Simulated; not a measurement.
# What NaGeCl3 (model cell, started as cubic perovskite with Ge in the octahedra) distorts into, part 2 of 2

Which phase does NaGeCl3 (model cell, started as cubic perovskite with Ge in the octahedra) fall into along its unstable mode, and how much energy does it gain?

DFT PBEsol, scalar-relativistic, plane waves, PAW; PAW set soft_1.

So far, highest frequency on the path or at a solved wavevector (cm⁻¹): step 2 (the dispersion) 269. Also lowest frequency on the path (cm⁻¹): step 2 -89.5.

The structure was built from a prototype and need not be the compound's stable phase.

## (6) Relaxing from the distorted cell

Starting from the lowest point found, all atoms and the cell are let go, so that strain and other modes of the same symmetry can join in.

File input.yaml:

```yaml
crystal:
  lattice:
    - [5.1274103071, 5.1274103071, 0.0]
    - [5.1274103071, 0.0, 5.1274103071]
    - [5.1274103071, 0.0, -5.1274103071]
  atoms:
    - { symbol: Na, position: [0.082744318, 0.417255682, 0.5] }
    - { symbol: Na, position: [-0.082744318, 0.082744318, 1.0] }
    - { symbol: Ge, position: [0.5, 0.25, 0.75] }
    - { symbol: Ge, position: [0.5, 0.75, 0.25] }
    - { symbol: Cl, position: [0.5, 0.0077745519, 1.0077745519] }
    - { symbol: Cl, position: [0.5, 0.4922254481, 0.4922254481] }
    - { symbol: Cl, position: [0.0, 0.4922254481, -0.0077745519] }
    - { symbol: Cl, position: [0.0, 0.0077745519, 0.5077745519] }
    - { symbol: Cl, position: [0.4844508962, 0.0155491038, 0.5] }
    - { symbol: Cl, position: [0.5155491038, 0.4844508962, 0.0] }
kpoints:
  mp_grid: { grid: [10, 10, 10] }
hamiltonian:
  xc: pbesol
  pseudopotentials: { kind: paw, paw: { folder: soft_1 }, xc_functional: pbe }
scf:
  occupations: { method: fixed }
output:
  forces: true
  stress: true
  eigenvalues: true
relax:
  adjacent_minimum: "off"
  f_tol: 0.002
  max_steps: 120
  cell: { stress_tol: 0.03 }
```

Command:

```bash
$ dft run input.yaml --threads 8 --pin off --max-ram 16384MiB --backend cpu --events-out ev --progress --plain --runs-dir out
```

Numbers of over 12 decimals in the logs are rounded to 6 here.

Output:

```text
[...]
Crystal: 10 atoms, lattice volume = 269.603 Å³
Basis set: ecut = 420 eV, 5209 PW (Γ), exchange–correlation on 100×100×100 points (8 copies of the dense FFT grid, shifted against one another)
Bands: 54, of which v1, the nominal top of the filled ones, is band 44 counted from 1 (43 counted from 0)
Symmetry: 8 space group operations
[...]
k-points: 171 of 1000
[...]
SCF iter   1: F=—  HF=-17837.462571 eV  |F-HF|=—  |Δ(HF+E_count)|=         —  Δρ=5.08e-2  dr2=6.48e0  ethr=3.10e-3  ⟨swp⟩=5.0  Hψ=32589  notcnv=0  defer=1227
[...]
SCF iter  10: F=-17834.495885 eV  HF=-17834.495885 eV  |F-HF|=3.71e-8  |Δ(HF+E_count)|=   3.25e-7  Δρ=3.23e-6  dr2=3.87e-8  ethr=1.14e-10  ⟨swp⟩=17.5  Hψ=59766  notcnv=0
SCF 1 converged in 10 iterations: F = -17834.495885 eV  dr2 = 3.87e-8
[...]
relax step   1: F+E_penalty+E_count = -17834.49588465 eV  Δ(F+E_penalty+E_count) = +0.000e0 eV  max|allowed force component| = 1.258e-1 eV/Å  Δτ_max = 0.0000 Å  P = +0.401 GPa  Ω = 269.603 Å³  (10 SCF iters, dr2 threshold 1.00e-7 eV, accepted)
Crystal: 10 atoms, lattice volume = 275.332 Å³
Basis set: ecut = 420 eV, 5385 PW (Γ), exchange–correlation on 100×100×100 points (8 copies of the dense FFT grid, shifted against one another)
[...]
iter 1 solved again at ethr=2.00e-4 eV; its pass at ethr=3.10e-3 eV (dr2=1.76e-1 eV) is discarded
[...]
SCF iter   7: F=-17834.547187 eV  HF=-17834.547186 eV  |F-HF|=1.00e-6  |Δ(HF+E_count)|=   1.31e-5  Δρ=1.34e-5  dr2=7.90e-7  ethr=1.13e-9  ⟨swp⟩=13.6  Hψ=60477  notcnv=0
SCF 2 converged in 7 iterations: F = -17834.547187 eV  dr2 = 7.90e-7
relax step   2: F+E_penalty+E_count = -17834.54718711 eV  Δ(F+E_penalty+E_count) = -5.130e-2 eV  max|allowed force component| = 1.522e-1 eV/Å  Δτ_max = 0.1415 Å  P = -0.175 GPa  Ω = 275.332 Å³  energy of the carried Pulay correction = -3.272e-4 eV  (7 SCF iters, dr2 threshold 9.97e-7 eV, accepted)
Crystal: 10 atoms, lattice volume = 278.871 Å³
Basis set: ecut = 420 eV, 5461 PW (Γ), exchange–correlation on 100×100×100 points (8 copies of the dense FFT grid, shifted against one another)
[...]
SCF iter   7: F=-17834.639719 eV  HF=-17834.639719 eV  |F-HF|=6.84e-9  |Δ(HF+E_count)|=   6.77e-6  Δρ=1.29e-5  dr2=7.18e-7  ethr=1.14e-9  ⟨swp⟩=14.6  Hψ=59795  notcnv=0
SCF 3 converged in 7 iterations: F = -17834.639719 eV  dr2 = 7.18e-7
relax step   3: F+E_penalty+E_count = -17834.63971890 eV  Δ(F+E_penalty+E_count) = -9.253e-2 eV  max|allowed force component| = 1.704e-1 eV/Å  Δτ_max = 0.1957 Å  P = -0.253 GPa  Ω = 278.871 Å³  energy of the carried Pulay correction = -5.258e-4 eV  (7 SCF iters, dr2 threshold 1.00e-6 eV, accepted)
[... from here on, the SCF cycles and remarks between the steps are left out ...]
relax step   4: F+E_penalty+E_count = -17834.75562080 eV  Δ(F+E_penalty+E_count) = -1.159e-1 eV  max|allowed force component| = 1.468e-1 eV/Å  Δτ_max = 0.1956 Å  P = -0.129 GPa  Ω = 280.643 Å³  energy of the carried Pulay correction = -6.244e-4 eV  (7 SCF iters, dr2 threshold 1.00e-6 eV, accepted)
relax step   5: F+E_penalty+E_count = -17834.84832901 eV  Δ(F+E_penalty+E_count) = -9.271e-2 eV  max|allowed force component| = 9.529e-2 eV/Å  Δτ_max = 0.1904 Å  P = -0.131 GPa  Ω = 280.912 Å³  energy of the carried Pulay correction = -6.393e-4 eV  (7 SCF iters, dr2 threshold 1.00e-6 eV, accepted)
relax step   6: F+E_penalty+E_count = -17834.88882890 eV  Δ(F+E_penalty+E_count) = -4.050e-2 eV  max|allowed force component| = 7.485e-2 eV/Å  Δτ_max = 0.1129 Å  P = +0.448 GPa  Ω = 272.189 Å³  energy of the carried Pulay correction = -1.485e-4 eV  (6 SCF iters, dr2 threshold 5.68e-7 eV, accepted)
relax step   7: F+E_penalty+E_count = -17834.91320340 eV  Δ(F+E_penalty+E_count) = -2.437e-2 eV  max|allowed force component| = 3.992e-2 eV/Å  Δτ_max = 0.0830 Å  P = +0.225 GPa  Ω = 271.681 Å³  energy of the carried Pulay correction = -1.195e-4 eV  (7 SCF iters, dr2 threshold 1.00e-6 eV, accepted)
relax step   8: F+E_penalty+E_count = -17834.92876043 eV  Δ(F+E_penalty+E_count) = -1.556e-2 eV  max|allowed force component| = 3.338e-2 eV/Å  Δτ_max = 0.1034 Å  P = -0.108 GPa  Ω = 270.711 Å³  energy of the carried Pulay correction = -6.383e-5 eV  (7 SCF iters, dr2 threshold 2.46e-7 eV, accepted)
relax step   9: F+E_penalty+E_count = -17834.95342852 eV  Δ(F+E_penalty+E_count) = -2.467e-2 eV  max|allowed force component| = 8.420e-2 eV/Å  Δτ_max = 0.1900 Å  P = -0.169 GPa  Ω = 265.468 Å³  energy of the carried Pulay correction = +2.405e-4 eV  (9 SCF iters, dr2 threshold 6.96e-8 eV, accepted)
relax step  10: F+E_penalty+E_count = -17835.03202364 eV  Δ(F+E_penalty+E_count) = -7.860e-2 eV  max|allowed force component| = 1.236e-1 eV/Å  Δτ_max = 0.1943 Å  P = -0.356 GPa  Ω = 258.573 Å³  energy of the carried Pulay correction = +6.498e-4 eV  (8 SCF iters, dr2 threshold 4.43e-7 eV, accepted)
relax step  11: F+E_penalty+E_count = -17835.15668719 eV  Δ(F+E_penalty+E_count) = -1.247e-1 eV  max|allowed force component| = 1.137e-1 eV/Å  Δτ_max = 0.2000 Å  P = -0.229 GPa  Ω = 252.053 Å³  energy of the carried Pulay correction = +1.047e-3 eV  (7 SCF iters, dr2 threshold 1.00e-6 eV, accepted)
relax step  12: F+E_penalty+E_count = -17835.17744707 eV  Δ(F+E_penalty+E_count) = -2.076e-2 eV  max|allowed force component| = 1.243e-1 eV/Å  Δτ_max = 0.1949 Å  P = +0.212 GPa  Ω = 246.391 Å³  energy of the carried Pulay correction = +1.400e-3 eV  (7 SCF iters, dr2 threshold 8.08e-7 eV, accepted)
relax step  13: F+E_penalty+E_count = -17835.19945403 eV  Δ(F+E_penalty+E_count) = -2.201e-2 eV  max|allowed force component| = 5.508e-3 eV/Å  Δτ_max = 0.0563 Å  P = -0.004 GPa  Ω = 248.310 Å³  energy of the carried Pulay correction = +1.279e-3 eV  (6 SCF iters, dr2 threshold 1.00e-6 eV, accepted)
relax step  14: F+E_penalty+E_count = -17835.20020467 eV  Δ(F+E_penalty+E_count) = -7.506e-4 eV  max|allowed force component| = 2.202e-3 eV/Å  Δτ_max = 0.0162 Å  P = +0.012 GPa  Ω = 248.199 Å³  energy of the carried Pulay correction = +1.286e-3 eV  (6 SCF iters, dr2 threshold 3.14e-8 eV, accepted)
relax step  15: F+E_penalty+E_count = -17835.20017407 eV  Δ(F+E_penalty+E_count) = +3.060e-5 eV  max|allowed force component| = 4.322e-3 eV/Å  Δτ_max = 0.0054 Å  P = -0.005 GPa  Ω = 248.387 Å³  energy of the carried Pulay correction = +1.275e-3 eV  (7 SCF iters, dr2 threshold 3.03e-10 eV, rejected (line search))
relax step  16: F+E_penalty+E_count = -17835.20022081 eV  Δ(F+E_penalty+E_count) = -1.614e-5 eV  max|allowed force component| = 8.430e-5 eV/Å  Δτ_max = 0.0022 Å  P = -0.001 GPa  Ω = 248.318 Å³  energy of the carried Pulay correction = +1.279e-3 eV  (7 SCF iters, accepted)
Basis set: ecut = 420 eV, 4863 PW (Γ), exchange–correlation on 96×96×96 points (8 copies of the dense FFT grid, shifted against one another)
[...]
SCF iter   6: F=-17835.199286 eV  HF=-17835.199286 eV  |F-HF|=3.27e-11  |Δ(HF+E_count)|=  8.37e-11  Δρ=5.56e-8  dr2=2.28e-12  ethr=1.00e-12  ⟨swp⟩=4.0  Hψ=31806  notcnv=0
SCF 17 converged in 6 iterations: F = -17835.199286 eV  dr2 = 2.28e-12
relax step  17: F+E_penalty+E_count = -17835.19928626 eV  Δ(F+E_penalty+E_count) = +9.346e-4 eV  max|allowed force component| = 1.240e-4 eV/Å  Δτ_max = 0.0000 Å  P = -0.004 GPa  Ω = 248.318 Å³  stress off target by 4.33e-3 GPa  SCF on the basis re-selected at this cell (its energy is not comparable with the rows above)  (6 SCF iters)
basis re-selected at this cell: Δ(F+E_penalty+E_count) = +9.346e-4 eV, ΔP = -0.003 GPa vs the last step (what re-selecting the basis moved, of the pressure what is left beyond the Pulay correction that the steps carried, after the strain that the cell walked since its last selection, with what the two solves' SCF thresholds leave and, on support functions, any second-order correction that the steps lacked; it is no measure of the basis error at this ecutwfc). The dense FFT grid was sized anew with the basis: this SCF ran on 48×48×48 points, the steps before it on 50×50×50, so part of this shift can come from that change (see relax.cell in the input reference). [rest of the remark cut]
SCF converged after 6 iterations
Free energy (F): -17835.199286 eV
[...]
Internal energy: -17835.199286 eV  (E = F + TS)
E sigma→0 (E₀):  -17835.199286 eV
Fermi energy:    4.086682 eV
[...]
--- Forces (eV/Å), atoms counted from 1 ---
  atom   1  Na     0.00000000    -0.00003719     0.00003719
  atom   2  Na     0.00000000     0.00003719    -0.00003719
  atom   3  Ge    -0.00000000    -0.00000000     0.00000000
  atom   4  Ge     0.00000000     0.00000000     0.00000000
  atom   5  Cl     0.00012395    -0.00000000    -0.00000000
  atom   6  Cl    -0.00012395     0.00000000    -0.00000000
  atom   7  Cl    -0.00012395    -0.00000000    -0.00000000
  atom   8  Cl     0.00012395     0.00000000    -0.00000000
  atom   9  Cl     0.00000000    -0.00000924     0.00000924
  atom  10  Cl     0.00000000     0.00000924    -0.00000924
  max |Σ_I F_I| component: 3.90e-18 eV/Å
--- Stress (GPa, compression-positive) ---
       -0.004299      -0.000000       0.000000
       -0.000000      -0.003237       0.001098
        0.000000       0.001098      -0.003237
  P = ⅓ Tr σ = -0.0036 GPa (-0.036 kbar)
--- Band table (eV; the first three rows and the last of 171) ---
  k-point 0: bands = [... 40 lower, 1.4261, 1.6162, 1.6935, 4.0867, 5.3586, 5.6800, 5.9574, 7.2156, ... 6 higher]
  k-point 1: bands = [... 40 lower, 1.3888, 1.6145, 1.7804, 3.9334, 5.4713, 5.7786, 6.0719, 7.2872, ... 6 higher]
  k-point 2: bands = [... 40 lower, 1.3975, 1.5964, 1.9141, 3.5778, 5.7844, 6.0160, 6.3656, 7.4780, ... 6 higher]
  k-point 170: bands = [... 40 lower, 1.2104, 1.6426, 1.9832, 2.9802, 5.4911, 6.2218, 6.2829, 8.1286, ... 6 higher]
--- Relaxed structure (16 steps of the walk, 15 accepted, 1 SCFs on fresh bases) ---
  F+E_penalty+E_count = -17835.19928626 eV   max|allowed force component| = 1.240e-4 eV/Å   (the final SCF, on the basis selected at the relaxed cell)
  cell:  # Å, volume = 248.3180 Å³
    - [4.935173, 5.018114, 0.153253]
    - [4.935173, 0.153253, 5.018114]
    - [4.935173, -0.153253, -5.018114]
  atoms:
    - { symbol: Na, position: [0.046919, 0.453081, 0.5] }
    - { symbol: Na, position: [-0.046919, 0.046919, 1.000000] }
    - { symbol: Ge, position: [0.5, 0.25, 0.75] }
    - { symbol: Ge, position: [0.5, 0.75, 0.25] }
    - { symbol: Cl, position: [0.5, 0.072678, 1.072678] }
    - { symbol: Cl, position: [0.5, 0.427322, 0.427322] }
    - { symbol: Cl, position: [0.0, 0.427322, -0.072678] }
    - { symbol: Cl, position: [0.0, 0.072678, 0.572678] }
    - { symbol: Cl, position: [0.644343, -0.144343, 0.5] }
    - { symbol: Cl, position: [0.355657, 0.644343, -5.551115123125783e-17] }
```

The job ended after 5.9 min (8 threads of Arm Neoverse V1, shared host; peak memory 2.2 GiB).

Step by step:

| step | energy less that of the first step (eV) | largest force component (eV/Å) | pressure (GPa) | volume (Å³) |
| --- | --- | --- | --- | --- |
| 1 | 0.0000 | 0.1258 | 0.40 | 269.60 |
| 2 | -0.0513 | 0.1522 | -0.17 | 275.33 |
| 3 | -0.1438 | 0.1704 | -0.25 | 278.87 |
| 4 | -0.2597 | 0.1468 | -0.13 | 280.64 |
| 5 | -0.3524 | 0.0953 | -0.13 | 280.91 |
| 6 | -0.3929 | 0.0748 | 0.45 | 272.19 |
| 7 | -0.4173 | 0.0399 | 0.23 | 271.68 |
| 8 | -0.4329 | 0.0334 | -0.11 | 270.71 |
| 9 | -0.4575 | 0.0842 | -0.17 | 265.47 |
| 10 | -0.5361 | 0.1236 | -0.36 | 258.57 |
| 11 | -0.6608 | 0.1137 | -0.23 | 252.05 |
| 12 | -0.6816 | 0.1243 | 0.21 | 246.39 |
| 13 | -0.7036 | 0.0055 | 0.00 | 248.31 |
| 14 | -0.7043 | 0.0022 | 0.01 | 248.20 |
| 15 | -0.7043 | 0.0043 | 0.00 | 248.39 |
| 16 | -0.7043 | 0.0001 | 0.00 | 248.32 |
| 17* | -0.7034 | 0.0001 | 0.00 | 248.32 |

Relaxation steps marked * repeat the geometry before them on a plane-wave basis chosen anew for their cell, so energy and pressure can jump there. Relaxation step 15 was tried and not accepted.

The run keeps the 8 symmetry operations that it works with, so distortions that break them were not tested.

| conventional cell, symmetrised | before | after | change |
| --- | --- | --- | --- |
| a (Å) | 7.251 | 7.313 | +0.9 % |
| b (Å) | 10.255 | 9.870 | -3.7 % |
| c (Å) | 7.251 | 6.880 | -5.1 % |
| volume (Å³/atom) | 26.96 | 24.83 | -7.9 % |

The atoms that moved most (Å, as changes of fractional coordinates times the final cell):

```csv
atom,dx,dy,dz,length
Cl9,0.000,0.778,-0.778,1.100
Cl10,0.000,-0.778,0.778,1.100
Cl5,0.641,0.000,0.000,0.641
Cl8,0.641,0.000,0.000,0.641
Cl6,-0.641,0.000,0.000,0.641
Cl7,-0.641,0.000,0.000,0.641
Na1,0.000,-0.174,0.174,0.246
Na2,0.000,0.174,-0.174,0.246
```

This step gave:

| Item | Value |
| --- | --- |
| pressure | -0.003591 GPa |
| gap on the k-mesh | 1.272 eV |
| volume per atom | 24.83 Å³ |

The distorted start has space group Imma; the relaxation ends in Imma.

## (7) The new phase in its own primitive cell

The relaxed structure is symmetrised, reduced to its primitive cell and relaxed tightly, as its phonons need.

File input.yaml:

```yaml
crystal:
  lattice:
    - [-3.6567087853, 4.9351731569, 3.4399760596]
    - [3.6567087853, -4.9351731569, 3.4399760596]
    - [3.6567087853, 4.9351731569, -3.4399760596]
  atoms:
    - { symbol: Na, position: [0.2030809019, 0.9530809019, 0.25] }
    - { symbol: Na, position: [0.7969190981, 0.0469190981, 0.75] }
    - { symbol: Ge, position: [0.0, 0.5, 0.5] }
    - { symbol: Ge, position: [0.5, 0.5, 0.0] }
    - { symbol: Cl, position: [0.8226784872, 0.5, 0.8226784872] }
    - { symbol: Cl, position: [0.1773215128, 0.5, 0.1773215128] }
    - { symbol: Cl, position: [0.1773215128, 0.0, 0.6773215128] }
    - { symbol: Cl, position: [0.8226784872, 0.0, 0.3226784872] }
    - { symbol: Cl, position: [0.6056567392, 0.3556567392, 0.25] }
    - { symbol: Cl, position: [0.3943432608, 0.6443432608, 0.75] }
kpoints:
  mp_grid: { grid: [8, 8, 8] }
hamiltonian:
  xc: pbesol
  pseudopotentials: { kind: paw, paw: { folder: soft_1 }, xc_functional: pbe }
scf:
  occupations: { method: fixed }
output:
  forces: true
  stress: true
  eigenvalues: true
relax:
  adjacent_minimum: "off"
  f_tol: 0.001
  max_steps: 60
  cell: { stress_tol: 0.01 }
```

Output:

```text
[...]
Crystal: 10 atoms, lattice volume = 248.318 Å³
Basis set: ecut = 420 eV, 4863 PW (Γ), exchange–correlation on 96×96×96 points (8 copies of the dense FFT grid, shifted against one another)
Bands: 54, of which v1, the nominal top of the filled ones, is band 44 counted from 1 (43 counted from 0)
Symmetry: 8 space group operations
[...]
k-points: 95 of 512
[...]
- { symbol: Ge, position: [0.0, 0.5, 0.5] }
    - { symbol: Ge, position: [0.5, 0.5, 0.0] }
    - { symbol: Cl, position: [0.822678, 0.5, 0.822678] }
    - { symbol: Cl, position: [0.177322, 0.5, 0.177322] }
    - { symbol: Cl, position: [0.177322, 0.0, 0.677322] }
    - { symbol: Cl, position: [0.822678, -5.551115123125783e-17, 0.322678] }
    - { symbol: Cl, position: [0.605657, 0.355657, 0.250000] }
    - { symbol: Cl, position: [0.394343, 0.644343, 0.75] }
[key lines of the parts left out:]
SCF converged after 6 iterations
Free energy (F): -17835.199281 eV
Fermi energy:    4.086682 eV
P = ⅓ Tr σ = -0.0035 GPa (-0.035 kbar)
```

Elapsed: 23 s, on 8 threads; peak memory 1.5 GiB; 3 min of CPU time.

Little changed from the start: no atom moved by 0.005 Å and no cell edge by 0.1 %.

This step gave:

```
pressure           : -0.003537 GPa
direct gap on mesh : 1.272 eV
```

The largest force component left is 0.14 meV/Å and the pressure is -0.004 GPa, within the tolerances set. The cell now holds 24.83 Å³/atom.

## (8) The phases reached

The phases reached along the modes that were followed are set side by side.

Energies are those of the first relaxation, on the mesh of the frozen mode; space group, volume and gap are those of the last relaxation. Phases, by row:

| mode frozen in | space group | energy from parent (meV/atom) | volume (Å³/atom) | gap on mesh (eV) | lowest zone-centre optical mode (cm⁻¹) | largest shift (Å) |
| --- | --- | --- | --- | --- | --- | --- |
| parent | Pm-3m | 0 | 26.96 | 0.348 | – | – |
| q = (0, 0, 0), 89i cm⁻¹ | P4mm | -55.52 | 29.9 | 1 | -54.3 | 1.356 |
| q = (0, 0, 0), 89i cm⁻¹ | R3m | -51.01 | 30.39 | 1.788 | -15 | 1.239 |
| q = (0, 0, 0), 89i cm⁻¹ | Amm2 | -58.86 | 30.18 | 1.39 | -46.1 | 1.383 |
| q = (-0.5, -0.5, -0.5), 83i cm⁻¹ | I4/mmm | -26.61 | 27.8 | 0.732 | – | 0.901 |
| q = (-0.5, -0.5, -0.5), 83i cm⁻¹ | R-3m | -30.8 | 27.95 | 0.698 | – | 1.038 |
| q = (-0.5, -0.5, -0.5), 83i cm⁻¹ | Imma | -88.19 | 24.83 | 1.272 | – | 0.993 |

## (9) Summary of results

| Property | Result |
| --- | --- |
| unstable mode of the parent | q = (-0.5, -0.5, -0.5), 84i cm⁻¹ |
| depth at the lowest point sampled | 17.8 meV/atom |
| largest atomic shift at that point | 0.6 Å |
| space group reached (within 0.01 Å) | Imma |
| energy gained over the parent (first relaxation, on the mesh of the frozen mode) | 88.2 meV/atom |
| volume per atom, phase reached | 24.8 Å³ |
| gap on the k-mesh, phase reached | 1.27 eV |

What this shows: From this start the structure relaxes into Imma, 88.2 meV/atom below the parent. At the parent's cell the well is 17.85 meV/atom deep on the steps tried, with its lowest point at a shift of 0.6 Å. That is the last step tried, so the steps alone don't bracket the bottom of the well. Relaxing atoms and cell changes the gain by +70.34 meV/atom against the lowest step (energies at zero smearing). Most of the total comes from this relaxation. The frozen pattern makes up only 5 % of the final shifts of the atoms, so other modes or strain give most of the change. The modes of the phase reached were not computed on this path. Of the 6 patterns followed to their end from this parent, this one reaches the lowest energy. Each path keeps the symmetry of its pattern, so a lower phase may lie along a pattern not tried. The PAW files were made for PBE and serve the other functionals too. The starting cell was built on a prototype and not taken from a measurement, so the phase need not exist.

[Logs are printed without paths, hosts, clocks, repeated set-up lines and the standing remarks that a program may print on its own settings, such as how far it seeks lower states.]

[Hosts, paths, dates, database ids (printed as entryN), source tags and the programs' standing remarks are cut or masked in the printed files.]
